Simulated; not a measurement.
**K2NaGaBr3F3: complex band structure**

Aim: relax a made-up compound, K2NaGaBr3F3, and see how good a tunnel barrier it would be. It is built by putting Br for part of the F in the K2NaGaF6 structure of space group Fm-3m, with the volume rescaled by atomic radii. The parent structure comes from the Materials Project.

Method: LDA DFT, plane waves, PAW files, in the first sound run; inputs show where later runs differ.

Report form: the programs' logs are mostly left out.

The structure was built from a prototype and need not be the compound's stable phase.

## Step 1: The structure

It takes space group Fmm2 (No. 42, orthorhombic). The conventional cell has a = 9.112 Å, b = 9.112 Å, c = 9.112 Å, α = 90.00°, β = 90.00°, γ = 90.00°. K has 6 F at 3.23 Å and 6 Br at 3.23 Å nearest. Nearest to Na lie 3 Br at 2.47 Å and 3 F at 2.47 Å. Nearest to Ga lie 3 Br at 2.09 Å and 3 F at 2.09 Å. Nearest to Br lie 1 Ga at 2.09 Å and 1 Na at 2.47 Å and 4 K at 3.23 Å. F has 1 Ga at 2.09 Å and 1 Na at 2.47 Å and 4 K at 3.23 Å nearest. Nearest to F lie 1 Ga at 2.09 Å and 1 Na at 2.47 Å and 4 K at 3.23 Å. It derives from K2NaGaF6. Br for part of the F in the K2NaGaF6 structure of space group Fm-3m. Farther neighbours and most contacts between anions are not listed.

## Step 2: Relaxing the new crystal

The substituted atoms don't fit the parent's cell, so cell and atoms relax together. A small smearing keeps the run stable in case the gap closes on the way.

File input.yaml:

```yaml
crystal:
  lattice:
    - [0.0, 4.5558326039, 4.5558326039]
    - [4.5558326039, 0.0, 4.5558326039]
    - [4.5558326039, 4.5558326039, 0.0]
  atoms:
    - { symbol: K, position: [0.75, 0.75, 0.75] }
    - { symbol: K, position: [0.25, 0.25, 0.25] }
    - { symbol: Na, position: [0.5, 0.5, 0.5] }
    - { symbol: Ga, position: [0.0, 0.0, 0.0] }
    - { symbol: Br, position: [0.770739, 0.229261, 0.229261] }
    - { symbol: F, position: [0.229261, 0.229261, 0.770739] }
    - { symbol: Br, position: [0.229261, 0.770739, 0.770739] }
    - { symbol: F, position: [0.229261, 0.770739, 0.229261] }
    - { symbol: Br, position: [0.770739, 0.229261, 0.770739] }
    - { symbol: F, position: [0.770739, 0.770739, 0.229261] }
kpoints:
  mp_grid: { grid: [4, 4, 4] }
scf:
  occupations: { method: gaussian, width: 0.03 }
hamiltonian:
  xc: lda
output:
  forces: true
  stress: true
relax:
  f_tol: 0.02
  max_steps: 60
  cell: {}
```

Command:

```bash
$ dft run input.yaml --threads 2 --pin off --max-ram 4096MiB --backend cpu --events-out ev --progress --plain --runs-dir out
```

The job ended after 93 s (2 threads of Arm Neoverse V2, shared host; peak memory 0.5 GiB).

Relaxation path:

```tsv
step	energy less that of the first step (eV)	largest force component (eV/Å)	pressure (GPa)	volume (Å³)
1	0.0000	5.8314	11.13	189.12
2	-2.4640	1.8543	1.54	199.72
3	-3.4085	0.6451	0.50	202.23
4	-3.6010	0.2814	-1.29	205.09
5	-3.6383	0.0715	-0.14	201.05
6	-3.6429	0.0359	0.05	199.89
7	-3.6425	0.0105	-0.01	200.30
8*	-3.7989	0.0194	0.97	200.30
9	-3.8268	0.0304	0.05	205.59
10	-3.8264	0.0195	-0.01	206.12
11*	-3.8411	0.0205	0.03	206.12
12	-3.8408	0.0287	-0.02	206.29
13	-3.8408	0.0030	0.00	206.33
14*	-3.8413	0.0030	0.00	206.33
```

Relaxation steps marked * repeat the geometry before them on a plane-wave basis chosen anew for their cell, so energy and pressure can jump there.

Forces are held to the 4 operations that the run works with; a distortion that breaks them can't arise in this run.

```tsv
cell as run	before	after	change
a (Å)	6.443	6.291	-2.4 %
b (Å)	6.443	6.652	+3.2 %
c (Å)	6.443	7.189	+11.6 %
α (°)	60.00	53.89	-10.2 %
β (°)	60.00	58.69	-2.2 %
γ (°)	60.00	67.42	+12.4 %
volume (Å³/atom)	18.91	20.63	+9.1 %
```

The atoms that moved most (Å, as changes of fractional coordinates times the final cell):

```tsv
atom	dx	dy	dz	length
Na3	0.000	-0.470	0.000	0.470
Ga4	0.000	0.188	0.000	0.188
Br5	0.112	0.099	0.000	0.150
Br7	-0.112	0.099	0.000	0.150
F8	0.000	-0.149	0.000	0.149
F6	0.000	0.123	0.004	0.124
F10	0.000	0.123	-0.004	0.124
Br9	0.000	-0.101	0.000	0.101
```

Numbers from this step:

* free energy: -18640.7099 eV
* Fermi energy: 4.804 eV
* pressure: 0.001907 GPa

The largest force component on a free atom ends at 0.0030 eV/Å.

## Step 3: The bulk crystal and its band edges

The energy window and the wavevectors of the next steps follow from the band edges, so these are searched first, off the mesh as well.

File input.yaml:

```yaml
crystal:
  lattice:
    - [0.0, 4.8477293402, 4.0088129267]
    - [5.3086925537, 0.0, 4.0088129267]
    - [5.3086925537, 4.8477293402, 0.0]
  atoms:
    - { symbol: K, position: [0.754516609, 0.745483391, 0.754516609] }
    - { symbol: K, position: [0.254516609, 0.245483391, 0.254516609] }
    - { symbol: Na, position: [0.4515147796, 0.5484852204, 0.4515147796] }
    - { symbol: Ga, position: [0.0193844854, -0.0193844854, 0.0193844854] }
    - { symbol: Br, position: [0.7703880395, 0.2296119605, 0.2500248258] }
    - { symbol: F, position: [0.2424373393, 0.2169708596, 0.7830291404] }
    - { symbol: Br, position: [0.2500248258, 0.7499751742, 0.7703880395] }
    - { symbol: F, position: [0.2138467984, 0.7861532016, 0.2138467984] }
    - { symbol: Br, position: [0.7603413737, 0.2396586263, 0.7603413737] }
    - { symbol: F, position: [0.7830291404, 0.7575626607, 0.2424373393] }
kpoints:
  mp_grid: { grid: [4, 4, 4] }
  band_path: { path: [VBM, CBM], npoints: 30 }
scf:
  occupations: { method: fixed }
hamiltonian:
  xc: lda
output:
  eigenvalues: true
  write_potential: true
  write_density: true
  volumetric_format: npy
```

Run time: 48 s. Hardware: 2 threads; peak memory 0.57 GiB.

This step gave:

```yaml
fermi_energy: 3.291 eV
gap_on_the_k_mesh: 3.027 eV
gap_on_path: 3.027 eV, by band count; negative where bands overlap
direct_gap_on_path: 3.027 eV
edge_places_on_path: 0, 0 1/A along the path
```

Levels at VBM (eV): -6.65, -4.57, -4.37, -4.19, -3.45, -3.23, -3.04, -2.74, -2.38, -1.98, -1.68, -1.41, -1.34, -1.18, -0.69, -0.35, -0.25, 0.00, 3.03, 4.69, 5.77, 5.88, 6.30, 6.55, 6.58, 7.05, 7.61.

The searched edges give 3.03 eV, as on the mesh.

## Step 4: Decaying states in the gap, plane (100), k-mesh 4×4×4

This step: LDA DFT, plane waves, PAW files; complex bands by layer matching along the plane's normal.

The same crystal is laid in a cell whose first two vectors span the (100) plane (indices of the standard conventional cell, whose axes can be ordered otherwise than in the bulk input). At fixed energy and wavevector in the plane the solver finds all kz, real and complex. A few wavevectors are listed, (0, 0) and (0.5, 0) in units of the plane's reciprocal vectors; the slowest state needn't be among them.

File input.yaml:

```yaml
crystal:
  lattice:
    - [6.290553301, 0.0, 0.0]
    - [-1.181120057, 6.178674312, 0.0]
    - [2.554716622, 3.089337156, 5.308692554]
  atoms:
    - { symbol: K, position: [0.754516609, 0.245483391, 0.5] }
    - { symbol: K, position: [0.254516609, 0.745483391, 0.5] }
    - { symbol: Na, position: [0.4515147796, 0.5484852204, 0.0] }
    - { symbol: Ga, position: [0.0193844854, 0.9806155146, 0.0] }
    - { symbol: Br, position: [0.7703880395, 0.7499751742, 0.4796367863] }
    - { symbol: F, position: [0.2424373393, 0.2169708596, 0.0] }
    - { symbol: Br, position: [0.2500248258, 0.2296119605, 0.5203632137] }
    - { symbol: F, position: [0.2138467984, 0.7861532016, 0.0] }
    - { symbol: Br, position: [0.7603413737, 0.2396586263, 0.0] }
    - { symbol: F, position: [0.7830291404, 0.7575626607, 0.0] }
kpoints:
  mp_grid: { grid: [4, 4, 4] }
scf:
  occupations: { method: fixed }
hamiltonian:
  xc: lda
output:
  eigenvalues: true
  transmission:
    leads: [[0, 0]]
    kpoints: [[0.0, 0.0], [0.5, 0.0]]
    e_range: [-1.0, 4.03]
    de: 0.08
```

The job ended after 2.5 min (2 threads; peak memory 1.4 GiB; 4.3 min of CPU time).

This step gave:

```yaml
level_to_which_the_leads_are_filled: 1.514 eV from the Fermi level
decay_constant_at_the_filling_level_zone_centre: 0.2743 Å⁻¹
decay_constant_at_the_filling_level_slowest_listed_point: 0.2744 Å⁻¹
```

K parallel (0, 0); values up to 1.5 1/Å, a degenerate pair printed once or twice; energies at which all values exceed this have no row. The Im kz of the slowest decaying states by energy, zero at the highest filled level on the SCF mesh:

```tsv
energy (eV)	decay 1 (Å⁻¹)	decay 2 (Å⁻¹)	decay 3 (Å⁻¹)	decay 4 (Å⁻¹)
-1.00	0.0865	0.196	0.234	0.442
-0.76	0.233	0.288	0.403	0.564
-0.52	0.324	0.426	0.623	0.953
-0.28	0.212	0.350	0.518	0.650
-0.04	0.180	0.369	0.392	0.499
0.28	0.174	0.265	0.387	0.493
0.52	0.223	0.305	0.396	0.527
0.76	0.252	0.335	0.404	0.545
1.00	0.268	0.359	0.409	0.558
1.24	0.275	0.378	0.414	0.567
1.48	0.274	0.394	0.416	0.570
1.72	0.267	0.408	0.417	0.567
1.96	0.253	0.418	0.564	0.586
2.20	0.232	0.421	0.560	0.586
2.44	0.203	0.423	0.554	0.584
2.68	0.162	0.415	0.429	0.546
3.00	0.0470	0.406	0.431	0.533
3.24	0.396	0.430	0.509	0.520
3.48	0.384	0.428	0.476	0.505
3.72	0.366	0.425	0.439	0.487
3.96	0.338	0.412	0.467	0.528
```

K parallel (0.5, 0); values up to 1.5 1/Å, a degenerate pair printed once or twice; energies at which all values exceed this have no row. The Im kz of the slowest decaying states by energy, zero at the highest filled level on the SCF mesh:

```tsv
energy (eV)	decay 1 (Å⁻¹)	decay 2 (Å⁻¹)	decay 3 (Å⁻¹)	decay 4 (Å⁻¹)
-1.0000	0.257	0.382	0.996	1.02
-0.7600	0.0858	0.388	0.433	0.940
-0.5200	0.0266	0.370	0.513	0.807
-0.2800	0.489	0.657	0.749	1.04
-0.0400	0.169	0.525	0.719	0.744
0.2800	0.267	0.560	0.751	0.757
0.5200	0.311	0.582	0.762	0.766
0.7600	0.342	0.600	0.766	0.773
1.0000	0.366	0.617	0.617	0.767
1.2400	0.385	0.634	0.765	0.774
1.4800	0.399	0.650	0.759	0.768
1.7200	0.410	0.671	0.749	0.758
1.9600	0.419	0.714	0.742	0.983
2.2800	0.427	0.710	0.722	0.966
2.5200	0.431	0.675	0.730	0.951
2.7600	0.434	0.631	0.741	0.933
3.0000	0.436	0.579	0.752	0.913
3.2400	0.438	0.523	0.764	0.888
3.4800	0.440	0.462	0.780	0.850
3.7200	0.390	0.442	0.784	0.809
```

At the listed wavevectors the last open channel is at -0.04 eV and the next at +3.08 eV on the grid. At +1.48 eV, the grid energy nearest the filling level (the middle of the gap on the SCF mesh), the slowest state at the listed wavevectors decays with κ = 0.274 Å⁻¹, its amplitude falling by e over 3.6 Å. Through 1 nm of this crystal that state's transmission falls by exp(−2 × 0.274 Å⁻¹ × 10 Å) = 0.0041.

## Step 5: Decay over the two-dimensional zone

The listed points could miss the slowest state, so one energy near mid-gap is solved on a mesh of 6×6.

Edit input.yaml of step 4 so:

```diff
@@ -24,6 +24,2 @@
   eigenvalues: true
-  transmission:
-    leads: [[0, 0]]
-    kpoints: [[0.0, 0.0], [0.5, 0.0]]
-    e_range: [-1.0, 4.03]
-    de: 0.08
+  transmission: { leads: [[0, 0]], kmesh: [6, 6], e_range: [1.51, 1.52], de: 0.05 }
```

The job ended after 68 s (2 threads; peak memory 1.3 GiB; 2.2 min of CPU time).

Numbers from this step:

- least decay constant on the mesh: 0.2738 Å⁻¹

Slowest decay constant (1/Å; 0 where a channel is open) over k1 and k2. At 1.5100 eV from the Fermi level.

Ten even steps from '_' (0.274) to '@' (0.492):
```
%%##**++**%%
****====--**
++++==__==++
****--====**
%%%%**++**##
@@%%**++**%%
```
Columns: k1 (b1) from -0.5 to 0.333; rows upwards: k2 (b2) from -0.5 to 0.333.

The least value on the mesh is 0.274 Å⁻¹ at +1.51 eV. At that energy the listed points give about 0.274 Å⁻¹ by interpolation, so the mesh holds no clearly slower state.

## Step 6: Decaying states in the gap, plane (010), k-mesh 6×6×6

The same for the (010) plane, at (0, 0) and (0.5, 0), to see how the decay depends on direction.

File input.yaml:

```yaml
crystal:
  lattice:
    - [7.189067838, 0.0, 0.0]
    - [-0.651230031, 7.159510865, 0.0]
    - [3.268918904, 3.579755433, 4.008812927]
  atoms:
    - { symbol: K, position: [0.754516609, 0.254516609, 0.5] }
    - { symbol: K, position: [0.254516609, 0.754516609, 0.5] }
    - { symbol: Na, position: [0.4515147796, 0.4515147796, 0.0] }
    - { symbol: Ga, position: [0.0193844854, 0.0193844854, 0.0] }
    - { symbol: Br, position: [0.7703880395, 0.2500248258, 0.0] }
    - { symbol: F, position: [0.2424373393, 0.2424373393, 0.5405918011] }
    - { symbol: Br, position: [0.2500248258, 0.7703880395, 0.0] }
    - { symbol: F, position: [0.2138467984, 0.2138467984, 0.0] }
    - { symbol: Br, position: [0.7603413737, 0.7603413737, 0.0] }
    - { symbol: F, position: [0.7830291404, 0.7830291404, 0.4594081989] }
kpoints:
  mp_grid: { grid: [6, 6, 6] }
scf:
  occupations: { method: fixed }
hamiltonian:
  xc: lda
output:
  eigenvalues: true
  transmission:
    leads: [[0, 0]]
    kpoints: [[0.0, 0.0], [0.5, 0.0]]
    e_range: [-1.0, 4.03]
    de: 0.1
```

Elapsed: 3.8 min, on 2 threads; peak memory 1.7 GiB.

Numbers from this step:

- free energy: -18640.7101 eV
- decay constant at the filling level, zone centre: 0.3272 Å⁻¹
- decay constant at the filling level, slowest listed point: 0.3272 Å⁻¹

K parallel (0, 0); values up to 1.5 1/Å, a degenerate pair printed once or twice; energies at which all values exceed this have no row. Im kz of the slowest decaying states against energy, zero at the highest filled level on the SCF mesh:

```tsv
energy (eV)	decay 1 (Å⁻¹)	decay 2 (Å⁻¹)	decay 3 (Å⁻¹)	decay 4 (Å⁻¹)
-1.00	0.192	0.395	0.417	0.458
-0.80	0.183	0.441	0.485	0.494
-0.60	0.102	0.315	0.320	0.481
-0.40	0.178	0.374	0.519	0.557
-0.20	0.203	0.227	0.258	0.442
0.00	0.0101	0.249	0.319	0.413
0.20	0.274	0.370	0.451	0.479
0.40	0.293	0.404	0.495	0.525
0.60	0.307	0.427	0.508	0.547
0.80	0.317	0.443	0.518	0.562
1.00	0.324	0.453	0.526	0.573
1.20	0.328	0.458	0.532	0.581
1.40	0.328	0.460	0.537	0.587
1.60	0.325	0.459	0.541	0.593
1.80	0.318	0.456	0.543	0.600
2.00	0.307	0.451	0.544	0.590
2.20	0.289	0.445	0.544	0.579
2.40	0.264	0.438	0.544	0.567
2.60	0.228	0.429	0.542	0.553
2.80	0.174	0.421	0.538	0.540
3.00	0.0628	0.411	0.512	0.529
3.20	0.401	0.482	0.522	0.533
3.40	0.389	0.455	0.511	0.529
3.60	0.373	0.427	0.497	0.524
3.80	0.350	0.402	0.480	0.518
4.00	0.318	0.382	0.461	0.512
```

K parallel (0.5, 0); values up to 1.5 1/Å, a degenerate pair printed once or twice; energies at which all values exceed this have no row. Table of Im kz of the slowest decaying states by energy, zero at the highest filled level on the SCF mesh:

```tsv
energy (eV)	decay 1 (Å⁻¹)	decay 2 (Å⁻¹)	decay 3 (Å⁻¹)	decay 4 (Å⁻¹)
-1.0000	0.201	0.725	0.750	0.751
-0.8000	0.204	0.737	0.771	0.814
-0.5000	0.233	0.233	0.239	0.718
-0.3000	0.292	0.420	0.695	0.760
0.0000	0.368	0.532	0.746	0.772
0.2000	0.391	0.597	0.776	0.817
0.5000	0.417	0.663	0.663	0.814
0.7000	0.430	0.692	0.812	0.829
1.0000	0.445	0.724	0.778	0.840
1.2000	0.453	0.739	0.760	0.845
1.5000	0.460	0.737	0.756	0.849
1.7000	0.463	0.723	0.765	0.765
2.0000	0.465	0.702	0.776	0.852
2.2000	0.465	0.688	0.782	0.853
2.5000	0.462	0.663	0.787	0.854
2.7000	0.459	0.645	0.790	0.790
3.0000	0.451	0.614	0.790	0.853
3.2000	0.444	0.589	0.787	0.830
3.5000	0.427	0.546	0.780	0.796
3.7000	0.408	0.513	0.772	0.773
4.0000	0.341	0.465	0.732	0.758
```

At the listed wavevectors the last open channel is at -0.10 eV and the next at +3.10 eV on the grid. At +1.50 eV, the grid energy nearest the filling level (the middle of the gap on the SCF mesh), the slowest state at the listed wavevectors decays with κ = 0.327 Å⁻¹, its amplitude falling by e over 3.1 Å; the first such run, plane (100), gave 0.274 Å⁻¹.

## Step 7: Band edges at another level

This step: PBEsol DFT, plane waves, PAW files.

The edges again with PBEsol, at the same atoms.

File input.yaml:

```yaml
crystal:
  lattice:
    - [0.0, 4.8477293402, 4.0088129267]
    - [5.3086925537, 0.0, 4.0088129267]
    - [5.3086925537, 4.8477293402, 0.0]
  atoms:
    - { symbol: K, position: [0.754516609, 0.745483391, 0.754516609] }
    - { symbol: K, position: [0.254516609, 0.245483391, 0.254516609] }
    - { symbol: Na, position: [0.4515147796, 0.5484852204, 0.4515147796] }
    - { symbol: Ga, position: [0.0193844854, -0.0193844854, 0.0193844854] }
    - { symbol: Br, position: [0.7703880395, 0.2296119605, 0.2500248258] }
    - { symbol: F, position: [0.2424373393, 0.2169708596, 0.7830291404] }
    - { symbol: Br, position: [0.2500248258, 0.7499751742, 0.7703880395] }
    - { symbol: F, position: [0.2138467984, 0.7861532016, 0.2138467984] }
    - { symbol: Br, position: [0.7603413737, 0.2396586263, 0.7603413737] }
    - { symbol: F, position: [0.7830291404, 0.7575626607, 0.2424373393] }
kpoints:
  mp_grid: { grid: [4, 4, 4] }
  band_path: { path: [VBM, CBM], npoints: 30 }
scf:
  occupations: { method: fixed }
hamiltonian:
  xc: pbesol
output:
  eigenvalues: true
```

The job ended after 49 s (2 threads; peak memory 0.57 GiB).

Numbers from this step:

* free energy: -18873.4210 eV
* Fermi energy: 3.493 eV
* gap on the k-mesh: 3.244 eV
* gap on path: 3.244 eV, by band count; negative where bands overlap
* direct gap on path: 3.244 eV

Levels at VBM (eV): -6.54, -4.45, -4.27, -4.12, -3.34, -3.14, -2.96, -2.64, -2.29, -1.96, -1.63, -1.40, -1.31, -1.16, -0.69, -0.34, -0.24, 0.00, 3.24, 4.91, 5.94, 6.05, 6.46, 6.70, 6.76, 7.24, 7.80.

The searched edges give 3.24 eV, as on the mesh.

Between step 3 and this run (PBEsol) the value for the gap on the k-mesh moves from 3.03 eV to 3.24 eV.

## Step 8: Complex bands at another level

This step: PBEsol DFT, plane waves, PAW files; complex bands by layer matching along the plane's normal.

The complex bands at that level, over its own gap, at (0, 0) and (0.5, 0).

File input.yaml:

```yaml
crystal:
  lattice:
    - [6.290553301, 0.0, 0.0]
    - [-1.181120057, 6.178674312, 0.0]
    - [2.554716622, 3.089337156, 5.308692554]
  atoms:
    - { symbol: K, position: [0.754516609, 0.245483391, 0.5] }
    - { symbol: K, position: [0.254516609, 0.745483391, 0.5] }
    - { symbol: Na, position: [0.4515147796, 0.5484852204, 0.0] }
    - { symbol: Ga, position: [0.0193844854, 0.9806155146, 0.0] }
    - { symbol: Br, position: [0.7703880395, 0.7499751742, 0.4796367863] }
    - { symbol: F, position: [0.2424373393, 0.2169708596, 0.0] }
    - { symbol: Br, position: [0.2500248258, 0.2296119605, 0.5203632137] }
    - { symbol: F, position: [0.2138467984, 0.7861532016, 0.0] }
    - { symbol: Br, position: [0.7603413737, 0.2396586263, 0.0] }
    - { symbol: F, position: [0.7830291404, 0.7575626607, 0.0] }
kpoints:
  mp_grid: { grid: [4, 4, 4] }
scf:
  occupations: { method: fixed }
hamiltonian:
  xc: pbesol
output:
  eigenvalues: true
  transmission:
    leads: [[0, 0]]
    kpoints: [[0.0, 0.0], [0.5, 0.0]]
    e_range: [-1.0, 4.24]
    de: 0.09
```

Elapsed: 2.3 min, on 2 threads; peak memory 1.4 GiB.

This step gave:

```yaml
level_to_which_the_leads_are_filled: 1.622 eV from the Fermi level
decay_constant_at_the_filling_level_zone_centre: 0.2871 Å⁻¹
decay_constant_at_the_filling_level_slowest_listed_point: 0.2871 Å⁻¹
```

K parallel (0, 0); values up to 1.5 1/Å, a degenerate pair printed once or twice; energies at which all values exceed this have no row. Table of Im kz of the slowest decaying states by energy, zero at the highest filled level on the SCF mesh:

```tsv
energy (eV)	decay 1 (Å⁻¹)	decay 2 (Å⁻¹)	decay 3 (Å⁻¹)	decay 4 (Å⁻¹)
-1.0000	0.123	0.185	0.231	0.433
-0.7300	0.207	0.296	0.369	0.564
-0.4600	0.337	0.457	0.633	0.961
-0.2800	0.208	0.357	0.519	0.654
-0.0100	0.189	0.379	0.411	0.498
0.2600	0.171	0.261	0.395	0.502
0.5300	0.229	0.307	0.407	0.532
0.7100	0.253	0.330	0.413	0.547
0.9800	0.276	0.358	0.420	0.563
1.2500	0.287	0.380	0.424	0.574
1.5200	0.288	0.398	0.427	0.574
1.7900	0.282	0.412	0.428	0.573
1.9700	0.274	0.422	0.426	0.572
2.2400	0.255	0.428	0.568	0.597
2.5100	0.227	0.429	0.562	0.595
2.7800	0.188	0.424	0.432	0.553
2.9600	0.150	0.418	0.434	0.546
3.2300	0.0339	0.408	0.434	0.533
3.5000	0.396	0.432	0.506	0.517
3.7700	0.379	0.427	0.468	0.499
4.0400	0.354	0.424	0.477	0.539
```

K parallel (0.5, 0); values up to 1.5 1/Å, a degenerate pair printed once or twice; energies at which all values exceed this have no row. Im kz of the slowest decaying states against energy, zero at the highest filled level on the SCF mesh:

```tsv
energy (eV)	decay 1 (Å⁻¹)	decay 2 (Å⁻¹)	decay 3 (Å⁻¹)	decay 4 (Å⁻¹)
-1.00	0.246	0.378	1.000	1.02
-0.82	0.0534	0.379	0.414	0.981
-0.55	0.213	0.489	0.857	1.04
-0.37	0.468	0.609	0.787	1.05
-0.19	0.0460	0.504	0.692	0.760
-0.01	0.181	0.529	0.732	0.759
0.08	0.215	0.540	0.744	0.762
0.26	0.264	0.559	0.760	0.769
0.44	0.300	0.575	0.769	0.777
0.71	0.339	0.597	0.776	0.786
0.89	0.359	0.610	0.778	0.789
1.07	0.375	0.622	0.778	0.790
1.34	0.395	0.639	0.775	0.789
1.52	0.405	0.650	0.772	0.785
1.70	0.414	0.663	0.766	0.779
1.88	0.421	0.678	0.757	0.770
2.15	0.429	0.722	0.751	0.989
2.33	0.432	0.725	0.734	0.980
2.51	0.435	0.712	0.730	0.969
2.78	0.438	0.669	0.740	0.952
2.96	0.439	0.633	0.748	0.938
3.14	0.440	0.595	0.756	0.923
3.41	0.441	0.532	0.770	0.770
3.59	0.441	0.487	0.780	0.870
3.77	0.437	0.441	0.798	0.828
4.04	0.348	0.441	0.762	0.825
4.22	0.267	0.441	0.740	0.833
```

At the listed wavevectors the last open channel is at -0.01 eV and the next at +3.32 eV on the grid. At +1.61 eV, the grid energy nearest the filling level (the middle of the gap on the SCF mesh), the slowest state at the listed wavevectors decays with κ = 0.287 Å⁻¹, its amplitude falling by e over 3.5 Å; the first such run, plane (100), gave 0.274 Å⁻¹.

(Continued in part 2 of 2.)

[Logs are printed without paths, hosts, clocks, repeated set-up lines and the standing remarks that a program may print on its own settings, such as how far it seeks lower states.]

[Hosts, paths, dates, database ids (printed as entryN), source tags and the programs' standing remarks are cut or masked in the printed files.]
